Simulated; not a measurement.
Entries from a set of simulations; values are calculated unless marked as measured.

### Relaxing random alloy of the diamond Si-C (dilute carbon) line, x = 0.0156 (64 atoms)

The cell holds 64 atoms: 63 Si and 1 C. Its edges and angles: a = 10.869 Å, b = 10.869 Å, c = 10.870 Å, α = 90.0°, β = 90.0°, γ = 90.0°. It derives from Si (diamond Si-C (dilute carbon)) and C, repeated 2×2×2. diamond Si-C (dilute carbon): 64 atoms, 1 of 64 Si sites given to C at random, cell and internal coordinates interpolated linearly between the end members (Vegard's rule), displaced by a Gaussian of 0.02 Å. Lattice constants are starting values near those of PBE; then relaxed.

| Item | Value |
| --- | --- |
| method | Kohn-Sham DFT, PBE, PAW (set soft_2), plane waves (and 3 further levels or steps) |
| program | unnamed code |
| settings of one run | cutoff 420 eV, 2×2×2 k-mesh, Fermi-Dirac occupations, smearing width 0.025 eV, threads 4, repeats 1×1×1, PAW set soft 2 |
| cost | 7 runs, 8.2 min in all on 4 threads of Intel Xeon at 2.80GHz (Skylake/Cascade Lake), shared host (the runs of this entry) |
| notes | The highest filled and lowest empty levels differ by 0.581 eV (on the run’s k-points); a semilocal functional tends to put such gaps too low. The host structure and its lattice constant were typed by rule, without a check against the phase diagram. |
| energy change in the relaxation | -35.76 meV/atom |
| r.m.s. displacement | 0.098 Å |
| largest displacement | 0.353 Å |
| free energy per atom | -629.7711 eV/atom |
| density | 2.304 g/cm³ |
| pressure | 0.03167 GPa |
| r.m.s. force component | 0.00818 eV/Å |
| spacing of highest filled and lowest empty level | 0.5813 eV |
| wall time of the 7 DFT runs | 8.2 min |

Relaxation lowers the energy by 35.8 meV/atom and moves atoms by 0.098 Å r.m.s.; the r.m.s. force component goes from 0.45 to 0.0082 eV/Å. Displacements are taken in the final cell, so they leave out its strain. By the final cutoffs 0 of 125 bonded pairs parted and 3 joined. The cell shrank by 0.2 % in volume.

[Hosts, paths, dates, database ids (printed as entryN), source tags and the programs' standing remarks are cut or masked in the printed files.]
